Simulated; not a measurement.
# Simulated STM of Cu(110)-(3x1)-Pb surface alloy, part 3 of 3

Aim: Tersoff-Hamann images and vacuum spectra of Cu(110)-(3x1)-Pb surface alloy.

Plane-wave DFT, PBE, built-in PAW (the session's first sound run).

So far, work function, upper face (eV): step 2 (relaxing the slab) 4.12; step 3 (images and spectra) 4.10.

## 4. Another functional: hamiltonian.xc = "r2scan"

This step: plane-wave DFT, r2SCAN, built-in PAW; Tersoff-Hamann images, but for the change named below.

The geometry is kept and the functional is r2SCAN; other changes against the main runs: but for the change named below files and cutoff 420 → 500.

Input file input.yaml:

```yaml
crystal:
  lattice:
    - [3.61, 0.0, 0.0]
    - [0.0, 7.6579664403, 0.0]
    - [0.0, 0.0, 22.6293109602]
  atoms:
    - { symbol: Cu, position: [0.0, 1.7e-09, 0.3756190374] }
    - { symbol: Cu, position: [0.0, 0.3333333317, 0.3756190374] }
    - { symbol: Cu, position: [0.0, 0.6666666667, 0.3756190374] }
    - { symbol: Cu, position: [0.5, 0.1666666667, 0.4320205665] }
    - { symbol: Cu, position: [0.5, 0.5000000017, 0.4320205665] }
    - { symbol: Cu, position: [0.5, 0.8333333317, 0.4320205665] }
    - { symbol: Cu, position: [0.0, -0.0013027349, 0.4881171869] }
    - { symbol: Cu, position: [0.0, 0.3346360683, 0.4881171869] }
    - { symbol: Cu, position: [0.0, 0.6666666667, 0.4904718006] }
    - { symbol: Cu, position: [0.5, 0.1666666667, 0.5457743012] }
    - { symbol: Cu, position: [0.5, 0.5004121339, 0.5470276872] }
    - { symbol: Cu, position: [0.5, 0.8329211994, 0.5470276872] }
    - { symbol: Cu, position: [0.0, 0.0052177431, 0.5983311991] }
    - { symbol: Cu, position: [0.0, 0.3281155903, 0.5983311991] }
    - { symbol: Pb, position: [0.0, 0.6666666667, 0.6345161079] }
kpoints:
  mp_grid: { grid: [16, 8, 1] }
hamiltonian:
  xc: r2scan
scf:
  occupations: { method: fermi_dirac, width: 0.05 }
  convergence: { dr2_threshold: 1.0e-09 }
  n_extra_bands: 30
efield:
  axis: 3
  dipole_correction: true
  ramp_position: 0.97
  ramp_width: 0.06
output:
  band_densities: [{ e_range: [-1.0, 0] }, { e_range: [0, 1.0] }]
  write_potential: true
  write_density: true
  volumetric_format: npy
```

Started as:

```bash
> dft run input.yaml --threads 4 --pin off --max-ram 12288MiB --backend cpu --events-out ev --progress --plain --runs-dir out
```

Numbers of over 12 decimals in the logs are rounded to 6 here.

The program printed:

```text
[...]
Crystal: 15 atoms, lattice volume = 625.593 Å³
Basis set: ecut = 500 eV, 15957 PW (Γ), exchange–correlation on 108×240×720 points (64 copies of the dense FFT grid, shifted against one another)
Bands: 170, of which v1, the nominal top of the filled ones, is band 140 counted from 1 (139 counted from 0)
Symmetry: 4 space group operations
[...]
k-points: 45 of 128
[...]
SCF iter   1: F=—  HF=-104752.886960 eV  |F-HF|=—  |Δ(HF+E_count)|=         —  Δρ=2.29e-2  dr2=2.16e0  dr2_τ=1.68e-2  ethr=1.77e-3  p=0.014 e·Å  D=4.08e-3 V/Å  ΔV_dip=-0.09 eV  dr2_dipole=9.89e-2  V_vac-E_F(+/−)=4.45/4.54 eV  ⟨swp⟩=8.1  Hψ=33314  notcnv=0  defer=562
[...]
SCF iter  19: F=-104752.613337 eV  HF=-104752.613337 eV  |F-HF|=5.82e-11  |Δ(HF+E_count)|=  1.75e-10  Δρ=1.51e-7  dr2=1.70e-10  dr2_τ=4.35e-13  ethr=1.00e-12  p=0.039 e·Å  D=1.12e-2 V/Å  ΔV_dip=-0.25 eV  dr2_dipole=4.68e-13  V_vac-E_F(+/−)=4.19/4.44 eV  ⟨swp⟩=4.9  Hψ=19834  notcnv=0
SCF 1 converged in 19 iterations: F = -104752.613337 eV  dr2 = 1.70e-10
[...]
SCF converged after 19 iterations
an eigenvalue changed by more than its tolerance at an iteration that met the thresholds in force, so the SCF went on 2 times, its first undamped step at iteration 15: the last check found none over its tolerance
Free energy (F): -104752.613337 eV
[...]
Internal energy: -104752.570147 eV  (E = F + TS)
E sigma→0 (E₀):  -104752.591742 eV
Entropy (-TS):   -0.043190 eV (-2.879 meV/atom)
Fermi energy:    1.934117 eV
Dipole field:    D = 0.011225 V/Å  (p = 0.038806 e·Å, saw-weighted, corrected)
Work function:   Φ+ = 4.1908 eV   Φ− = 4.4448 eV
[...]
--- Band table (eV; the first three rows and the last of 45) ---
  k-point 0: bands = [... 136 lower, 0.4465, 0.4972, 1.0650, 1.4478, 1.9593, 3.2855, 4.0302, 4.5635, ... 26 higher]
  k-point 1: bands = [... 136 lower, 0.4730, 0.5728, 0.9997, 1.4500, 2.1446, 3.2238, 3.9111, 4.6336, ... 26 higher]
  k-point 2: bands = [... 136 lower, 0.6211, 0.8785, 1.0069, 1.5027, 2.4811, 3.1119, 3.4469, 4.0006, ... 26 higher]
  k-point 44: bands = [... 136 lower, 1.0697, 1.1308, 1.4824, 1.5218, 1.7161, 2.2716, 2.5167, 2.9099, ... 26 higher]
--- Band densities, each state counted as filled ---
  window                                       electrons  max residual (eV)  cut levels
  e_range: [-1, 0]                              5.875000             2.1e-6           0
  e_range: [0, 1]                               4.703125             4.9e-4           0
```

Elapsed: 7.9 min, on 4 threads of Intel Xeon Platinum 8488C (Sapphire Rapids), shared host; peak memory 8 GiB; 31 min of CPU time.

This step gave:

```
energy at zero smearing        : -104752.5917 eV
work function, upper face      : 4.191 eV
work function, lower face      : 4.445 eV
dipole along the normal        : 0.03881 e·Å
decay constant at -1 V         : 1.171 Å⁻¹
decay constant at +1 V         : 1.083 Å⁻¹
step between the vacuum levels : -0.2540 eV
```

Tip height over the top atom over a1 and a2. Constant current at the density 5.415e-04 e/Å^3, sample bias -1 V.

Ten even steps from '0' (1.55 Å) to '9' (3.01 Å), each cell a mean:
```
444443333222222222233334444
555555444433333333444455555
776666665555444455556666667
888877777666666666677777888
999888888777777777788888899
999999988888777788888999999
999999998888888888889999999
999999998888888888889999999
999999988888777788888999999
998888887777777777778888889
888877777666666666677777888
666666655554444445555666666
555555444433333333444455555
444433333222222222233333444
333222221111111111112222233
222222111100000000111122222
221111110000000000001111112
111111110000000000001111111
111111110000000000001111111
222111111000000000011111122
222222111100000000111122222
333222222111111111122222233
```
Columns: a1 from 0 to 0.963; rows upwards: a2 from 0 to 0.967.

Tip height over the top atom over a1 and a2. Constant current at the density 5.625e-04 e/Å^3, sample bias +1 V.

Ten even steps from '_' (1.76 Å) to '@' (2.92 Å), each cell a mean:
```
++++++++++======--------::::::::--------======++++++++
**********++++++++====================++++++++********
############******++++++++++++++++++++******##########
%%%%%%%%%%%%########****************########%%%%%%%%%%
@@@@@@@@%%%%%%%%%%####################%%%%%%%%%%@@@@@@
@@@@@@@@@@@@@@%%%%%%%%############%%%%%%%%@@@@@@@@@@@@
@@@@@@@@@@@@@@@@%%%%%%%%%%####%%%%%%%%%%@@@@@@@@@@@@@@
@@@@@@@@@@@@@@@@%%%%%%%%%%####%%%%%%%%%%@@@@@@@@@@@@@@
@@@@@@@@@@@@@@%%%%%%%%############%%%%%%%%@@@@@@@@@@@@
@@@@@@@@%%%%%%%%%%####################%%%%%%%%%%@@@@@@
%%%%%%%%%%%%########****************########%%%%%%%%%%
##########********++++++++++++++++++++********########
**********++++++++========----========++++++++********
++++++++========------::::::::::::------========++++++
======--------::::::::............::::::::--------====
--------::::::::........________........::::::::------
::::::::::::........________________........::::::::::
::::::::::........____________________........::::::::
::::::::::........____________________........::::::::
::::::::::::........________________........::::::::::
--------::::::::........________........::::::::------
======----------::::::............::::::----------====
```
Columns: a1 from 0 to 0.963; rows upwards: a2 from 0 to 0.967.

The work function comes to 4.19 eV, +0.09 eV from the first level.

## 5. Another functional: hamiltonian.xc = "rpbe"

This step: plane-wave DFT, RPBE, built-in PAW; Tersoff-Hamann images, but for the change named below.

The geometry is kept and the functional is RPBE; other changes against the main runs: but for the change named below files.

input.yaml, as its differences from that of step 4:

```diff
@@ -24,3 +24,3 @@
 hamiltonian:
-  xc: r2scan
+  xc: rpbe
 scf:
```

The program printed:

```text
[...]
Crystal: 15 atoms, lattice volume = 625.593 Å³
Basis set: ecut = 420 eV, 12171 PW (Γ)
Bands: 170, of which v1, the nominal top of the filled ones, is band 140 counted from 1 (139 counted from 0)
Symmetry: 4 space group operations
[...]
k-points: 45 of 128
[...]
SCF iter   1: F=—  HF=-104742.727126 eV  |F-HF|=—  |Δ(HF+E_count)|=         —  Δρ=5.89e-3  dr2=3.71e-1  ethr=1.77e-3  p=0.014 e·Å  D=4.08e-3 V/Å  ΔV_dip=-0.09 eV  dr2_dipole=8.10e-2  V_vac-E_F(+/−)=4.02/4.11 eV  ⟨swp⟩=8.0  Hψ=33039  notcnv=0  defer=541
[...]
SCF iter  14: F=-104742.714582 eV  HF=-104742.714582 eV  |F-HF|=3.29e-9  |Δ(HF+E_count)|=   7.20e-9  Δρ=4.29e-7  dr2=8.26e-10  ethr=1.00e-12  p=0.048 e·Å  D=1.39e-2 V/Å  ΔV_dip=-0.31 eV  dr2_dipole=3.01e-11  V_vac-E_F(+/−)=3.96/4.27 eV  ⟨swp⟩=15.6  Hψ=35143  notcnv=0
SCF 1 converged in 14 iterations: F = -104742.714582 eV  dr2 = 8.26e-10
[...]
SCF converged after 14 iterations
Free energy (F): -104742.714582 eV
[...]
Internal energy: -104742.668908 eV  (E = F + TS)
E sigma→0 (E₀):  -104742.691745 eV
Entropy (-TS):   -0.045674 eV (-3.045 meV/atom)
Fermi energy:    2.182151 eV
Dipole field:    D = 0.013888 V/Å  (p = 0.048013 e·Å, saw-weighted, corrected)
Work function:   Φ+ = 3.9590 eV   Φ− = 4.2732 eV
[...]
--- Band table (eV; the first three rows and the last of 45) ---
  k-point 0: bands = [... 136 lower, 0.7755, 0.8316, 1.3459, 1.7122, 2.1881, 3.4495, 4.1840, 4.6853, ... 26 higher]
  k-point 1: bands = [... 136 lower, 0.8079, 0.8968, 1.2827, 1.7151, 2.3696, 3.3921, 4.0548, 4.7377, ... 26 higher]
  k-point 2: bands = [... 136 lower, 0.9406, 1.1703, 1.3032, 1.7672, 2.7024, 3.2846, 3.6227, 4.1398, ... 26 higher]
  k-point 44: bands = [... 136 lower, 1.3625, 1.4216, 1.7482, 1.7936, 1.9869, 2.4991, 2.7377, 3.0963, ... 26 higher]
--- Band densities, each state counted as filled ---
  window                                       electrons  max residual (eV)  cut levels
  e_range: [-1, 0]                              6.265625             1.4e-6           0
  e_range: [0, 1]                               4.859375             4.9e-4           0
```

It took 3.5 min on 4 threads; peak memory 5.7 GiB.

Numbers from this step:

```
energy at zero smearing        : -104742.6917 eV
work function, upper face      : 3.959 eV
work function, lower face      : 4.273 eV
dipole along the normal        : 0.04801 e·Å
decay constant at -1 V         : 1.100 Å⁻¹
decay constant at +1 V         : 1.011 Å⁻¹
step between the vacuum levels : -0.3143 eV
```

Tip height over the top atom over a1 and a2. Constant current at the density 6.855e-04 e/Å^3, sample bias +1 V.

Ten even steps from '0' (1.66 Å) to '9' (2.95 Å):
```
5555544433322223334445555
6666555544433334445555666
7777666655544445556666777
8887777666655556666777788
8888887777666666777788888
9999888877777777778888999
9999998888777777888899999
9999999888887788888999999
9999999988887788889999999
9999999888887788888999999
9999998888777777888899999
9999888877777777778888999
8888887777666666777788888
8887777666655556666777788
7777666655544445556666777
6666555544433334445555666
5555544433322223334445555
4444433322211112223334444
3333332221110011122233333
3333222111000000111222333
2222221110000000011122222
2222221110000000011122222
2222221110000000011122222
2222221110000000011122222
3333222111000000111222333
3333332221110011122233333
4444433322211112223334444
```
Columns: a1 from 0 to 0.96; rows upwards: a2 from 0 to 0.963.

The work function comes to 3.96 eV, -0.15 eV from the first level.

## 6. The same run with other settings

This step: plane-wave DFT, PBE, built-in PAW; Tersoff-Hamann images.

A run with a changed input: it repeats the earlier run that gave the images with kpoints.mp_grid.grid from [16, 8, 1] to [4, 2, 1]; its output block differs too.

input.yaml, as its differences from that of step 5:

```diff
@@ -22,5 +22,5 @@
 kpoints:
-  mp_grid: { grid: [16, 8, 1] }
+  mp_grid: { grid: [4, 2, 1] }
 hamiltonian:
-  xc: rpbe
+  xc: pbe
 scf:
```

The program printed:

```text
[...]
Crystal: 15 atoms, lattice volume = 625.593 Å³
Basis set: ecut = 420 eV, 12171 PW (Γ)
Bands: 170, of which v1, the nominal top of the filled ones, is band 140 counted from 1 (139 counted from 0)
Symmetry: 4 space group operations
[...]
k-points: 6 of 8
[...]
SCF iter   1: F=—  HF=-104653.941925 eV  |F-HF|=—  |Δ(HF+E_count)|=         —  Δρ=2.55e-3  dr2=1.38e-1  ethr=1.77e-3  p=0.014 e·Å  D=4.08e-3 V/Å  ΔV_dip=-0.09 eV  dr2_dipole=3.31e-2  V_vac-E_F(+/−)=4.14/4.23 eV  ⟨swp⟩=7.7  Hψ=4341  notcnv=0  defer=70
[...]
SCF iter  16: F=-104653.943630 eV  HF=-104653.943630 eV  |F-HF|=1.98e-9  |Δ(HF+E_count)|=   2.92e-9  Δρ=3.05e-7  dr2=7.33e-10  ethr=1.00e-12  p=0.051 e·Å  D=1.46e-2 V/Å  ΔV_dip=-0.33 eV  dr2_dipole=6.79e-11  V_vac-E_F(+/−)=4.08/4.42 eV  ⟨swp⟩=15.3  Hψ=5309  notcnv=0
SCF 1 converged in 16 iterations: F = -104653.943630 eV  dr2 = 7.33e-10
[...]
SCF converged after 16 iterations
Free energy (F): -104653.943630 eV
[...]
Internal energy: -104653.881525 eV  (E = F + TS)
E sigma→0 (E₀):  -104653.912578 eV
Entropy (-TS):   -0.062106 eV (-4.140 meV/atom)
Fermi energy:    2.039866 eV
Dipole field:    D = 0.014639 V/Å  (p = 0.050610 e·Å, saw-weighted, corrected)
Work function:   Φ+ = 4.0848 eV   Φ− = 4.4161 eV
[...]
--- Band table (eV; the first three rows and the last of 6) ---
  k-point 0: bands = [... 136 lower, 0.6106, 0.6669, 1.1958, 1.5575, 2.0291, 3.2986, 4.0240, 4.5505, ... 26 higher]
  k-point 1: bands = [... 136 lower, 0.8551, 1.5655, 1.8449, 1.8841, 2.2526, 2.5301, 3.0787, 3.6075, ... 26 higher]
  k-point 2: bands = [... 136 lower, 0.9421, 0.9943, 1.4812, 1.6821, 2.4420, 2.7891, 3.0135, 3.9260, ... 26 higher]
  k-point 5: bands = [... 136 lower, 1.2095, 1.2760, 1.6057, 1.6545, 1.8635, 2.3438, 2.5841, 2.9550, ... 26 higher]
--- Band densities, each state counted as filled ---
  window                                       electrons  max residual (eV)  cut levels
  e_range: [-1, 0]                              6.500000             2.3e-6           0
  e_range: [0, 1]                               5.500000             5.0e-4           0
```

It took 27 s on 4 threads; peak memory 2.1 GiB; 100 s of CPU time.

```csv
quantity,this run,earlier run,difference
"work function, upper face (eV)",4.085,4.104,-0.020
"work function, lower face (eV)",4.416,4.449,-0.033
dipole along the normal (e·Å),0.05061,0.05263,-0.0020
decay constant at -1 V (Å⁻¹),1.094,1.125,-0.031
"corrugation at -1 V, setpoint from 2.5 Å (Å)",1.359,1.504,-0.14
decay constant at +1 V (Å⁻¹),1.056,1.043,0.013
"corrugation at +1 V, setpoint from 2.5 Å (Å)",1.321,1.270,0.050
```

What moves beyond 0.01 in its unit (for the dipole 0.5 % and 5e-5 e·Å, for corrugations under 0.1 Å a tenth of their size): corrugation at -1 V, setpoint from 2.5 Å (-0.145 Å), dipole along the normal (-0.00202 e·Å), corrugation at +1 V, setpoint from 2.5 Å (+0.0503 Å), work function, lower face (-0.0327 eV) and decay constant at -1 V (-0.0312 Å⁻¹), among others.

The change shows in the results, which are not taken further.

## 7. The same run with other settings

An input spoilt on purpose, to show how the run answers: it repeats the earlier run that gave the images with basis.ecutwfc to 520 ev, and scf.max_iter set to 80; its output block differs too.

input.yaml, as its differences from that of step 6:

```diff
@@ -22,3 +22,3 @@
 kpoints:
-  mp_grid: { grid: [4, 2, 1] }
+  mp_grid: { grid: [16, 8, 1] }
 hamiltonian:
@@ -29,2 +29,3 @@
   n_extra_bands: 30
+  max_iter: 80
 efield:
@@ -39 +40,3 @@
   volumetric_format: npy
+basis:
+  ecutwfc: "520 ev"
```

The program printed:

```text
Error: YAML parse error: error: line 42 column 12: unknown unit factor `ev` — a unit is read by its exact case: `eV` is a unit here, `ev` is not
  --> <input>:42:12
   |
40 |   volumetric_format: npy
41 | basis:
42 |   ecutwfc: "520 ev"
   |            ^ unknown unit factor `ev` — a unit is read by its exact case: `eV` is a unit here, `ev` is not
```

Elapsed: 0.03 s, on 4 threads; peak memory 0.032 GiB.

The input was rejected at the start.

The program's message: “Error: YAML parse error: error: line 42 column 12: unknown unit factor `ev` — a unit is read by its exact case: `eV` is a unit here, `ev` is not”

The fault put into the input: a cutoff in the wrong unit.

## 8. Outcome

```yaml
work_function: 4.10 eV
filled_states_sample_bias_minus_0p3_v_setpoint_the_mean_density_at_4_a: corrugation 1.2 Å, highest over Pb
filled_states_sample_bias_minus_1_v_setpoint_the_mean_density_at_2p5_a: corrugation 1.5 Å, highest over Pb
filled_states_sample_bias_minus_1_v_setpoint_the_mean_density_at_4_a: corrugation 1.1 Å, highest over Pb
filled_states_sample_bias_minus_2_v_setpoint_the_mean_density_at_2p5_a: corrugation 1.3 Å, highest over Pb
filled_states_sample_bias_minus_2_v_setpoint_the_mean_density_at_4_a: corrugation 1.00 Å, highest over Pb
empty_states_sample_bias_plus_0p3_v_setpoint_the_mean_density_at_2p5_a: corrugation 1.3 Å, highest over Pb
empty_states_sample_bias_plus_0p3_v_setpoint_the_mean_density_at_4_a: corrugation 0.83 Å, highest over Pb
empty_states_sample_bias_plus_1_v_setpoint_the_mean_density_at_2p5_a: corrugation 1.3 Å, highest over Pb
empty_states_sample_bias_plus_1_v_setpoint_the_mean_density_at_4_a: corrugation 0.85 Å, highest over Pb
empty_states_sample_bias_plus_2_v_setpoint_the_mean_density_at_2p5_a: corrugation 1.2 Å, highest over Pb
empty_states_sample_bias_plus_2_v_setpoint_the_mean_density_at_4_a: corrugation 0.89 Å, highest over Pb
```

What this shows: The bright spots lie over Pb in the filled states and over Pb in the empty states, with corrugations from 0.83 to 1.5 Å. Between 3 and 5 Å the density falls as exp(−2κz) with κ from 0.91 to 1.16 Å⁻¹, so the current drops by a factor of 6.1 to 10 per ångström. The Tersoff-Hamann model takes an s-wave tip and leaves out forces between tip and sample. Images nearer than 3 Å are at the edge of what it can describe. The in-plane cell was held at the value typed in, not relaxed. Spin-orbit coupling is left out, which matters for the bands of elements this heavy.

[Logs are printed without paths, hosts, clocks, repeated set-up lines and the standing remarks that a program may print on its own settings, such as how far it seeks lower states.]

[Hosts, paths, dates, database ids (printed as entryN), source tags and the programs' standing remarks are cut or masked in the printed files.]
